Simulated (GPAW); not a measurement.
Two runs on PtSeS (1T monolayer).

The cell holds 3 atoms: 1 Pt, 1 S and 1 Se. Cell: a = 3.585 Å, b = 3.585 Å, c = 13.600 Å, α = 90.0°, β = 90.0°, γ = 120.0°. It derives from PtSeS. Vacuum lies along c.

```xyz
3
Lattice="3.5848 0.0000 0.0000 -1.7924 3.1045 0.0000 0.0000 0.0000 13.6000" Properties=species:S:1:pos:R:3
Pt    0.0000    0.0000    6.8452
S     0.0000    2.0697    8.0327
Se    1.7924    1.0348    5.5221
```

The structure was relaxed with LDA. The runs that relaxed it are not among those shown. Spin-orbit coupling is left out unless a run names it.

The first (GPAW, one-shot HSE06 on LDA, PAW, 12×12×1 mesh, static) moved the gap on the mesh from 1.52 eV to 2.30 eV.

Question: What gap does the second give (GPAW, one-shot Hartree-Fock on LDA, PAW, 12×12×1 mesh, static)?

6.49 eV, that is +4.19 eV from the first. Without screening, exchange opens the gap far too much.

Measured cost of this study's runs, whether or not they are used above (GPAW, PtSeS, 3 atoms, k-mesh 12×12×1, cutoff 450 eV):

| run | level | hardware | wall time |
| --- | --- | --- | --- |
| SCF | LDA | 8 MPI ranks of Arm Neoverse V1, overloaded host | 57 s |
| hybrid levels | HSE06 on LDA | 8 MPI ranks of Arm Neoverse V1, shared host | 13 s |
| hybrid levels | Hartree-Fock on LDA | 8 MPI ranks of Arm Neoverse V1, overloaded host | 24 s |

Each time is that of one step. Some steps read the files of earlier runs, which need not all be listed here.

[Paths, hosts, dates, memory and timing lines, banners, echoed tables and standing remarks are left out of the program output.]

[Logs are printed without paths, hosts, clocks, repeated set-up lines and the standing remarks that a program may print on its own settings, such as how far it seeks lower states.]

[Runs of the session that timed out or met a known fault of the program may be left out.]

[Hosts, paths, dates, database ids (printed as entryN), source tags and the programs' standing remarks are cut or masked in the printed files.]
